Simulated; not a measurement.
# Simulated STM of Cu(111)-(2x2)-Te, top site

Wanted: filled- and empty-state images of Cu(111)-(2x2)-Te, top site.

Calculated with an electronic-structure code; plane-wave DFT, PBEsol, built-in PAW, in the first sound run; inputs show where later runs differ.

Report form: the programs' logs are mostly left out.

**1. Set-up**

The cell holds 17 atoms: 16 Cu and 1 Te. Cell: a = 5.105 Å, b = 5.105 Å, c = 26.006 Å, α = 90.0°, β = 90.0°, γ = 60.0°. Vacuum lies along c.

**2. Relaxing the slab**

The structure is relaxed first, because levels and dipoles at a surface follow the positions of the outer atoms.

input.yaml

```yaml
crystal:
  lattice:
    - [5.1053109602, 0.0, 0.0]
    - [2.5526554801, 4.4213289857, 0.0]
    - [0.0, 0.0, 26.0061739527]
  atoms:
    - { symbol: Cu, position: [0.0, 0.0, 0.3268454643] }
    - { symbol: Cu, position: [0.0, 0.5, 0.3268454643] }
    - { symbol: Cu, position: [0.5, 0.0, 0.3268454643] }
    - { symbol: Cu, position: [0.5, 0.5, 0.3268454643] }
    - { symbol: Cu, position: [0.16666667, 0.16666667, 0.4069892977] }
    - { symbol: Cu, position: [0.16666667, 0.66666667, 0.4069892977] }
    - { symbol: Cu, position: [0.66666667, 0.16666667, 0.4069892977] }
    - { symbol: Cu, position: [0.66666667, 0.66666667, 0.4069892977] }
    - { symbol: Cu, position: [0.33333333, 0.33333333, 0.487133131] }
    - { symbol: Cu, position: [0.33333333, 0.83333333, 0.487133131] }
    - { symbol: Cu, position: [0.83333333, 0.33333333, 0.487133131] }
    - { symbol: Cu, position: [0.83333333, 0.83333333, 0.487133131] }
    - { symbol: Cu, position: [0.0, 0.0, 0.5672769644] }
    - { symbol: Cu, position: [0.0, 0.5, 0.5672769644] }
    - { symbol: Cu, position: [0.5, 0.0, 0.5672769644] }
    - { symbol: Cu, position: [0.5, 0.5, 0.5672769644] }
    - { symbol: Te, position: [0.0, 0.0, 0.6731545357] }
kpoints:
  mp_grid: { grid: [6, 6, 1] }
hamiltonian:
  xc: pbesol
scf:
  occupations: { method: fermi_dirac, width: 0.1 }
  convergence: { dr2_threshold: 1.0e-08 }
efield:
  axis: 3
  dipole_correction: true
  ramp_position: 0.97
  ramp_width: 0.06
relax:
  f_tol: 0.015
  max_steps: 90
  constraints: [{ sites: [0, 1, 2, 3, 4, 5, 6, 7] }]
output:
  write_potential: true
  write_density: true
  volumetric_format: npy
```

Run with:

```bash
dft run input.yaml --threads 4 --pin off --max-ram 12288MiB --backend cpu --events-out ev --progress --plain --runs-dir out
```

It took 4.1 min on 4 threads of Arm Neoverse V1, shared host; peak memory 2.6 GiB; 16 min of CPU time.

The steps of the relaxation:

| step | energy less that of the first step (eV) | largest force component (eV/Å) |
| --- | --- | --- |
| 1 | 0.0000 | 2.4435 |
| 2 | -0.4507 | 2.1145 |
| 3 | -0.7586 | 0.7006 |
| 4 | -0.9297 | 0.8956 |
| 5 | -1.0131 | 0.1181 |
| 6 | -1.0164 | 0.0261 |
| 7 | -1.0165 | 0.0009 |

The run keeps the 6 symmetry operations that it works with, so distortions that break them were not tested.

The atoms that moved most (Å):

| atom | dx | dy | dz | length |
| --- | --- | --- | --- | --- |
| Te17 | 0.000 | 0.000 | -0.750 | 0.750 |
| Cu13 | 0.000 | 0.000 | -0.336 | 0.336 |
| Cu11 | 0.000 | 0.038 | -0.079 | 0.088 |
| Cu10 | 0.033 | -0.019 | -0.079 | 0.088 |
| Cu12 | -0.033 | -0.019 | -0.079 | 0.088 |
| Cu14 | -0.006 | 0.004 | -0.006 | 0.009 |
| Cu15 | 0.000 | -0.007 | -0.006 | 0.009 |
| Cu16 | 0.006 | 0.004 | -0.006 | 0.009 |

Numbers from this step:

```
energy at zero smearing        : -112317.6990 eV
work function, upper face      : 4.889 eV
work function, lower face      : 4.933 eV
dipole along the normal        : 0.005484 e·Å
step between the vacuum levels : -0.04397 eV
```

The relaxation took 7 steps and lowered the energy by 1.0 eV; the largest force on the free atoms ends at 8.9e-4 eV/Å.

The work function of the upper face is 4.89 eV.

**3. Images and spectra**

This step: plane-wave DFT, PBEsol, built-in PAW; Tersoff-Hamann images.

In the Tersoff-Hamann model the current follows the density of the states between the Fermi level and the bias, at the tip's place. That density is a faint tail, so the mesh is dense, empty bands are added and converged tightly, and narrow windows give the spectrum.

input.yaml

```yaml
crystal:
  lattice:
    - [5.1053109602, 0.0, 0.0]
    - [2.5526554801, 4.4213289857, 0.0]
    - [0.0, 0.0, 26.0061739527]
  atoms:
    - { symbol: Cu, position: [0.0, 0.0, 0.3268454643] }
    - { symbol: Cu, position: [0.0, 0.5, 0.3268454643] }
    - { symbol: Cu, position: [0.5, 0.0, 0.3268454643] }
    - { symbol: Cu, position: [0.5, 0.5, 0.3268454643] }
    - { symbol: Cu, position: [0.1666666667, 0.1666666667, 0.4069892977] }
    - { symbol: Cu, position: [0.1666666667, 0.6666666667, 0.4069892977] }
    - { symbol: Cu, position: [0.6666666667, 0.1666666667, 0.4069892977] }
    - { symbol: Cu, position: [0.6666666667, 0.6666666667, 0.4069892977] }
    - { symbol: Cu, position: [0.3333333333, 0.3333333333, 0.4872848241] }
    - { symbol: Cu, position: [0.3419338251, 0.8290330874, 0.4840995919] }
    - { symbol: Cu, position: [0.8290330874, 0.3419338251, 0.4840995919] }
    - { symbol: Cu, position: [0.8290330874, 0.8290330874, 0.4840995919] }
    - { symbol: Cu, position: [0.0, 0.0, 0.554343208] }
    - { symbol: Cu, position: [-0.0016506404, 0.5008253202, 0.5670548095] }
    - { symbol: Cu, position: [0.5008253202, -0.0016506404, 0.5670548095] }
    - { symbol: Cu, position: [0.5008253202, 0.5008253202, 0.5670548095] }
    - { symbol: Te, position: [0.0, 0.0, 0.6443018796] }
kpoints:
  mp_grid: { grid: [12, 12, 1] }
hamiltonian:
  xc: pbesol
scf:
  occupations: { method: fermi_dirac, width: 0.05 }
  convergence: { dr2_threshold: 1.0e-09 }
  n_extra_bands: 33
efield:
  axis: 3
  dipole_correction: true
  ramp_position: 0.97
  ramp_width: 0.06
output:
  band_densities:
    - { e_range: [-0.3, 0] }
    - { e_range: [-1.0, 0] }
    - { e_range: [-2.0, 0] }
    - { e_range: [0, 0.3] }
    - { e_range: [0, 1.0] }
    - { e_range: [0, 2.0] }
    - { e_range: [-2.0, -1.8] }
    - { e_range: [-1.8, -1.6] }
    - { e_range: [-1.6, -1.4] }
    - { e_range: [-1.4, -1.2] }
    - { e_range: [-1.2, -1.0] }
    - { e_range: [-1.0, -0.8] }
    - { e_range: [-0.8, -0.6] }
    - { e_range: [-0.6, -0.4] }
    - { e_range: [-0.4, -0.2] }
    - { e_range: [-0.2, 0.0] }
    - { e_range: [0.0, 0.2] }
    - { e_range: [0.2, 0.4] }
    - { e_range: [0.4, 0.6] }
    - { e_range: [0.6, 0.8] }
    - { e_range: [0.8, 1.0] }
    - { e_range: [1.0, 1.2] }
    - { e_range: [1.2, 1.4] }
    - { e_range: [1.4, 1.6] }
    - { e_range: [1.6, 1.8] }
    - { e_range: [1.8, 2.0] }
  band_residual_tolerance: 0.0001
  dos: { projected: true, e_range: [-5, 4] }
  write_potential: true
  write_density: true
  volumetric_format: npy
```

Run time: 2.8 min. Hardware: 4 threads; peak memory 3.7 GiB; 11 min of CPU time.

Numbers from this step:

- energy at zero smearing: -112317.7115 eV
- work function, upper face: 4.871 eV
- work function, lower face: 4.908 eV
- dipole along the normal: 0.004624 e·Å
- decay constant at -0.3 V: 1.263 Å⁻¹
- decay constant at -1 V: 1.305 Å⁻¹
- decay constant at -2 V: 1.324 Å⁻¹
- decay constant at +0.3 V: 1.233 Å⁻¹
- decay constant at +1 V: 1.193 Å⁻¹
- decay constant at +2 V: 1.026 Å⁻¹
- step between the vacuum levels: -0.03708 eV

Tip height over the top atom over a1 and a2. Constant current at the density 3.333e-05 e/Å^3, sample bias +2 V.

Ten even steps from '_' (3.82 Å) to '@' (4.21 Å):
```
@@@@@@%%##**++--::....::--++**##%%@@
@@@@@@%%%%**++==::......::==++**%%%%
%%%%%%%%##**++==::........::==++**##
####%%####**++==--..______..--==++**
************++==::..________..::==++
==++++++++++==--::..__________..::--
----========----::....________....::
::::::------::::::......______......
....................................
::......______......::::::::--::::::
--::....________....::----========--
==--::..__________..::--==++++++++++
**++==--..________..--==++**********
##**++==--..______..--==++**####%%##
%%##**++==--........--==++**##%%%%%%
@@%%%%**++==::......::==++**%%%%@@@@
@@@@%%##**++--::....::--++**##%%@@@@
@@@@@@%%##**==--::..::--==**##%%@@@@
```
Columns: a1 from 0 to 0.944; rows upwards: a2 from 0 to 0.944.

Tip height over the top atom over a1 and a2. Constant current at the density 9.802e-05 e/Å^3, sample bias -0.3 V.

Ten even steps from '_' (1.56 Å) to '@' (2.90 Å):
```
@@@@@@@@%%%%##++==----==++##%%%%@@@@
@@@@@@@@%%%%##**==--::--==**##%%%%@@
@@@@@@@@%%%%##**++--::::--++**##%%%%
%%%%%%%%%%%%##**++--::..::--++**##%%
##%%%%%%%%####**++--::____::--++**##
**##########**++==--::______::--==++
++++********++++==--::..____..::--==
--====++++++====----::::::::::::::--
------------------------------------
----::::::::::::::----====++++++====
++==--::..____..::--==++++********++
**++==--::______::--==++**##########
####**++--::____::--++**####%%%%%%%%
%%%%##**++--::..::--++**##%%%%%%%%%%
@@%%%%##**++--::::--++**##%%%%@@@@@@
@@@@%%%%##**==--::--==**##%%%%@@@@@@
@@@@@@%%%%##++==----==++##%%%%@@@@@@
@@@@@@@@%%##**++------++**##%%@@@@@@
```
Columns: a1 from 0 to 0.944; rows upwards: a2 from 0 to 0.944.

Tip height over the top atom over a1 and a2. Constant current at the density 2.213e-06 e/Å^3, sample bias -0.3 V.

Values in Å, 12 rows by 16 columns, each cell a mean:
```
4.26 4.26 4.24 4.20 4.14 4.06 3.97 3.87 3.80 3.80 3.87 3.96 4.05 4.14 4.20 4.24
4.22 4.23 4.22 4.20 4.15 4.08 3.99 3.90 3.80 3.76 3.79 3.87 3.97 4.06 4.13 4.18
4.13 4.15 4.16 4.15 4.11 4.06 3.99 3.90 3.80 3.73 3.71 3.75 3.83 3.92 4.01 4.08
4.02 4.06 4.08 4.08 4.06 4.02 3.96 3.89 3.80 3.72 3.68 3.68 3.73 3.81 3.89 3.96
3.88 3.92 3.94 3.95 3.95 3.93 3.89 3.85 3.80 3.75 3.72 3.70 3.71 3.74 3.78 3.83
3.81 3.82 3.83 3.84 3.84 3.83 3.83 3.81 3.80 3.79 3.78 3.78 3.78 3.79 3.79 3.80
3.85 3.81 3.78 3.74 3.73 3.72 3.74 3.77 3.81 3.85 3.88 3.91 3.92 3.92 3.91 3.89
3.96 3.90 3.83 3.77 3.71 3.68 3.69 3.74 3.82 3.88 3.94 3.99 4.02 4.03 4.03 4.00
4.10 4.04 3.97 3.89 3.80 3.73 3.70 3.73 3.82 3.91 3.99 4.06 4.11 4.14 4.14 4.13
4.18 4.14 4.08 4.00 3.90 3.81 3.75 3.75 3.82 3.91 4.01 4.09 4.15 4.19 4.21 4.21
4.25 4.22 4.18 4.11 4.03 3.93 3.84 3.79 3.81 3.89 3.99 4.08 4.15 4.21 4.24 4.26
4.28 4.26 4.22 4.17 4.09 4.00 3.91 3.83 3.80 3.86 3.95 4.04 4.13 4.19 4.24 4.27
```
Columns: a1 from 0 to 0.944; rows upwards: a2 from 0 to 0.944.

Tip height over the top atom over a1 and a2. Constant current at the density 7.035e-06 e/Å^3, sample bias -1 V.

Values in Å, 12 rows by 16 columns, each cell a mean:
```
4.24 4.24 4.22 4.18 4.13 4.06 3.97 3.89 3.83 3.83 3.88 3.96 4.05 4.12 4.18 4.22
4.20 4.21 4.20 4.18 4.13 4.07 3.99 3.91 3.83 3.79 3.82 3.89 3.97 4.05 4.12 4.17
4.12 4.14 4.15 4.13 4.10 4.06 3.99 3.92 3.83 3.77 3.75 3.78 3.85 3.93 4.01 4.07
4.02 4.06 4.07 4.07 4.05 4.02 3.97 3.90 3.83 3.76 3.73 3.73 3.77 3.84 3.91 3.97
3.90 3.93 3.95 3.96 3.96 3.94 3.91 3.87 3.83 3.79 3.76 3.74 3.75 3.78 3.81 3.86
3.84 3.85 3.86 3.86 3.86 3.86 3.85 3.84 3.83 3.82 3.81 3.81 3.81 3.82 3.82 3.83
3.87 3.84 3.81 3.79 3.77 3.77 3.78 3.80 3.84 3.87 3.90 3.92 3.93 3.93 3.92 3.90
3.96 3.91 3.86 3.80 3.76 3.73 3.74 3.78 3.84 3.90 3.95 3.99 4.02 4.03 4.02 4.00
4.09 4.04 3.98 3.90 3.83 3.77 3.75 3.78 3.85 3.93 4.00 4.05 4.10 4.12 4.13 4.12
4.16 4.13 4.07 4.00 3.92 3.84 3.79 3.79 3.85 3.93 4.01 4.08 4.13 4.17 4.18 4.19
4.23 4.20 4.16 4.10 4.02 3.94 3.86 3.82 3.84 3.91 3.99 4.07 4.14 4.19 4.22 4.23
4.25 4.23 4.20 4.15 4.08 4.00 3.92 3.85 3.83 3.88 3.95 4.04 4.11 4.17 4.22 4.24
```
Columns: a1 from 0 to 0.944; rows upwards: a2 from 0 to 0.944.

Density over a1 and a2. Constant height 4 Å over the top atom, sample bias +2 V.

Ten even steps from '_' (2.39 × 1e-5 e/Å³) to '@' (5.30 × 1e-5 e/Å³):
```
@@@@@@%%**++--::..____..::--++**%%@@
%%@@%%%%##++==::..______..::==++##%%
##%%%%##**++==::....____....::==++**
****##****++==::....______....::==++
==++++++++==--::....________....::--
----======----::....__________....::
..::::----::::....________________..
..................__________________
____............________........____
..__________________................
......____________......::::::::::::
--::....__________....::----======--
==--::....________....::--==++++++++
**++==--....______....--==++****##**
##**++==--....____....--==++**##%%%%
%%%%##++==::....__....::==++##%%%%@@
@@@@%%**++--::..____..::--++**%%@@@@
@@@@%%##**==--....__....--==**##%%@@
```
Columns: a1 from 0 to 0.944; rows upwards: a2 from 0 to 0.944.

Local density of states 4 A over the top atom against energy, zero at the Fermi level; values in e/(Å³ eV):

| energy (eV) | mean over the cell | over Te (atom 17) |
| --- | --- | --- |
| -1.90 | 1.1e-6 | 2.2e-6 |
| -1.70 | 1.3e-6 | 3.1e-6 |
| -1.50 | 2.3e-6 | 4.9e-6 |
| -1.30 | 4.8e-6 | 1.2e-5 |
| -1.10 | 8.4e-6 | 1.5e-5 |
| -0.90 | 6.2e-6 | 1.2e-5 |
| -0.70 | 7.4e-6 | 2.0e-5 |
| -0.50 | 8.1e-6 | 1.3e-5 |
| -0.30 | 4.1e-6 | 6.3e-6 |
| -0.10 | 9.3e-6 | 2.1e-5 |
| 0.10 | 1.1e-5 | 2.2e-5 |
| 0.30 | 5.1e-6 | 9.7e-6 |
| 0.50 | 9.9e-6 | 2.0e-5 |
| 0.70 | 6.1e-6 | 9.1e-6 |
| 0.90 | 8.1e-6 | 1.4e-5 |
| 1.10 | 1.8e-5 | 3.3e-5 |
| 1.30 | 2.6e-5 | 4.4e-5 |
| 1.50 | 1.6e-5 | 2.3e-5 |
| 1.70 | 2.7e-5 | 3.3e-5 |
| 1.90 | 3.9e-5 | 5.8e-5 |

States from 0 to 0.3 eV. The planar mean of the window's density by height over the top atom:

| height over the top atom (Å) | planar mean of the window's density (e/Å³) |
| --- | --- |
| 1.50 | 0.00102 |
| 1.75 | 5.9e-4 |
| 2.00 | 3.3e-4 |
| 2.25 | 1.9e-4 |
| 2.50 | 1.0e-4 |
| 2.75 | 5.6e-5 |
| 3.00 | 3.1e-5 |
| 3.25 | 1.7e-5 |
| 3.50 | 9.1e-6 |
| 3.75 | 4.9e-6 |
| 4.00 | 2.6e-6 |
| 4.25 | 1.4e-6 |
| 4.50 | 7.7e-7 |
| 4.75 | 4.1e-7 |
| 5.00 | 2.2e-7 |
| 5.25 | 1.2e-7 |
| 5.50 | 6.4e-8 |
| 5.75 | 3.5e-8 |
| 6.00 | 1.9e-8 |
| 6.25 | 1.0e-8 |
| 6.50 | 5.4e-9 |
| 6.75 | 2.9e-9 |
| 7.00 | 1.6e-9 |
| 7.25 | 8.4e-10 |

Projected DOS per atom over height of the atomic layer and energy from the Fermi level. Layers: Cu4 Cu4 Cu4 Cu4 Te from below.

Ten even steps from '0' (0.04 states/eV) to '9' (4.94 states/eV), each cell a mean:
```
00000
00000
00000
00000
00000
00000
00000
00000
00001
00001
00002
00003
10013
87761
96681
65561
97781
45541
34431
24441
13320
02210
```
Columns: height of the atomic layer (Å) from 8.5 to 16.8; rows upwards: energy from the Fermi level (eV) from -4.97 to 3.92.

Band density in the ca plane at fractional y = 0.000, with atoms of Cu and Te within 0.2 Å of it.

Values in Å⁻³, 8 rows by 16 columns, each cell a mean:
```
0.03 0.01 0.00 0.01 0.01 0.01 0.07 0.02 0.01 0.01 0.01 0.00 0.00 0.00 0.00 0.00
0.01 0.01 0.01 0.01 0.01 0.01 0.00 0.00 0.01 0.02 0.00 0.00 0.00 0.00 0.00 0.00
0.01 0.01 0.01 0.01 0.01 0.01 0.01 0.01 0.00 0.00 0.00 0.00 0.00 0.00 0.00 0.00
0.07 0.03 0.01 0.01 0.01 0.01 0.03 0.07 0.00 0.00 0.00 0.00 0.00 0.00 0.00 0.00
0.04 0.02 0.01 0.01 0.01 0.01 0.02 0.04 0.00 0.00 0.00 0.00 0.00 0.00 0.00 0.00
0.01 0.01 0.01 0.01 0.01 0.01 0.00 0.00 0.00 0.01 0.00 0.00 0.00 0.00 0.00 0.00
0.01 0.01 0.01 0.01 0.01 0.01 0.01 0.00 0.01 0.02 0.01 0.00 0.00 0.00 0.00 0.00
0.06 0.02 0.00 0.01 0.01 0.01 0.13 0.04 0.01 0.01 0.01 0.00 0.00 0.00 0.00 0.00
```
Columns run along c (16.0 Å, from fractional 0.30 to 0.91 of the cell), rows up along a (5.1 Å). Atoms in or near the plane, at fractional coordinates: Cu at (0.33, 0.00), Cu at (0.33, 0.50), Cu at (0.55, 0.00), Cu at (0.57, 0.50), Te at (0.64, 0.00).

Band density in the ca plane at fractional y = 0.000, with atoms of Cu and Te within 0.2 Å of it.

Ten steps, logarithmic in the rise over the least value, from '0' (0.0 Å⁻³) to '9' (1.1 Å⁻³), each cell a mean:
```
36751111111111223687413333333210000000000000
23321111111112222343213444443100000000000000
22211112211122211111112445432100000000000000
22211112211122211111001333321000000000000000
22221112211112211222211122211000000000000000
24531111111111111256520111100000000000000000
37862111111111111279831000000000000000000000
36751111111111111268731000000000000000000000
23321111111112111234310111110000000000000000
22211112211122211111101233221000000000000000
22211112211122211111012344432100000000000000
22221111211122221222113444442100000000000000
24531111111111222466313433343100000000000000
37862111111112223799513333333210000000000000
```
Columns run along c (16.0 Å, from fractional 0.30 to 0.91 of the cell), rows up along a (5.1 Å). Atoms in or near the plane, at fractional coordinates: Cu at (0.33, 0.00), Cu at (0.33, 0.50), Cu at (0.55, 0.00), Cu at (0.57, 0.50), Te at (0.64, 0.00).

Band density in the ca plane at fractional y = 0.000, with atoms of Cu and Te within 0.2 Å of it.

Ten steps, logarithmic in the rise over the least value, from '0' (0.00 × 1e0 Å⁻³) to '9' (9.77 × 1e0 Å⁻³), each cell a mean:
```
37862000000000001476201111111000000000000000
23431001100001000232101111111000000000000000
01110012210012100000000112110000000000000000
00000012210012210000000111100000000000000000
12210001110011100022210000000000000000000000
35652000000000000256631000000000000000000000
48973000000000000379841000000000000000000000
37862000000000000268731000000000000000000000
23431001100001100134310000000000000000000000
01110012210012100011100011000000000000000000
00000012210012110000000111110000000000000000
12210001110011100111001112110000000000000000
35652000000000001354201111111000000000000000
48973000000000001587301111111000000000000000
```
Columns run along c (16.0 Å, from fractional 0.30 to 0.91 of the cell), rows up along a (5.1 Å). Atoms in or near the plane, at fractional coordinates: Cu at (0.33, 0.00), Cu at (0.33, 0.50), Cu at (0.55, 0.00), Cu at (0.57, 0.50), Te at (0.64, 0.00).

By hand: a state at energy E under a flat barrier decays with κ = 0.512 √(barrier in eV) Å⁻¹. For the window at +0.3 V the mean barrier is 4.87 − (+0.15) = 4.72 eV, so κ = 1.11 Å⁻¹ for states at the zone centre; the fit gives 1.23 Å⁻¹. It is larger, as for states with momentum along the surface, which decay faster.

Over the biases and setpoints the corrugation runs from 0.39 to 1.3 Å.

(Part 1 of 2 ends here.)

[Logs are printed without paths, hosts, clocks, repeated set-up lines and the standing remarks that a program may print on its own settings, such as how far it seeks lower states.]

[Hosts, paths, dates, database ids (printed as entryN), source tags and the programs' standing remarks are cut or masked in the printed files.]
